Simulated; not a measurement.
```cif
data_zngageh
_symmetry_space_group_name_H-M 'P3m1'
_symmetry_Int_Tables_number 156
_cell_length_a 3.9639
_cell_length_b 3.9639
_cell_length_c 5.2022
_cell_angle_alpha 90.000
_cell_angle_beta 90.000
_cell_angle_gamma 120.000
_cell_volume 70.79
loop_
_atom_site_label
_atom_site_type_symbol
_atom_site_symmetry_multiplicity
_atom_site_Wyckoff_symbol
_atom_site_fract_x
_atom_site_fract_y
_atom_site_fract_z
_atom_site_occupancy
Ge1 Ge 1 c 0.66667 0.33333 0.34518 1
Ga1 Ga 1 a 0.00000 0.00000 0.56869 1
Zn1 Zn 1 b 0.33333 0.66667 0.10832 1
H1 H 1 a 0.00000 0.00000 0.88090 1
_calc_subject 'A hypothetical structure for ZnGaGeH'
_calc_method 'DFT, PBE, plane-wave PAW, default files, scalar-relativistic, no spin, cell and ions relaxed at zero pressure (and 1 further level or step)'
_calc_program 'unnamed code'
_calc_settings_of_one_run 'cutoff 420 eV, 8×8×6 k-mesh, Fermi-Dirac occupations, smearing width 0.05 eV'
_calc_cost '2 runs, 49 s in all on 4 threads of Arm Neoverse V1, shared host (the runs of this entry)'
_calc_notes 'Bands cross the Fermi level, so it is a metal or semimetal at this level.'
_calc_space_group_relaxed 'P3m1'
_calc_conventional_cell 'a = 3.964, b = 3.964, c = 5.202 Å; α = 90.0°, β = 90.0°, γ = 120.0°'
_calc_volume_per_atom '17.70 Å³ (guess 12.71)'
```

[Logs are printed without paths, hosts, clocks, repeated set-up lines and the standing remarks that a program may print on its own settings, such as how far it seeks lower states.]

[Hosts, paths, dates, database ids (printed as entryN), source tags and the programs' standing remarks are cut or masked in the printed files.]
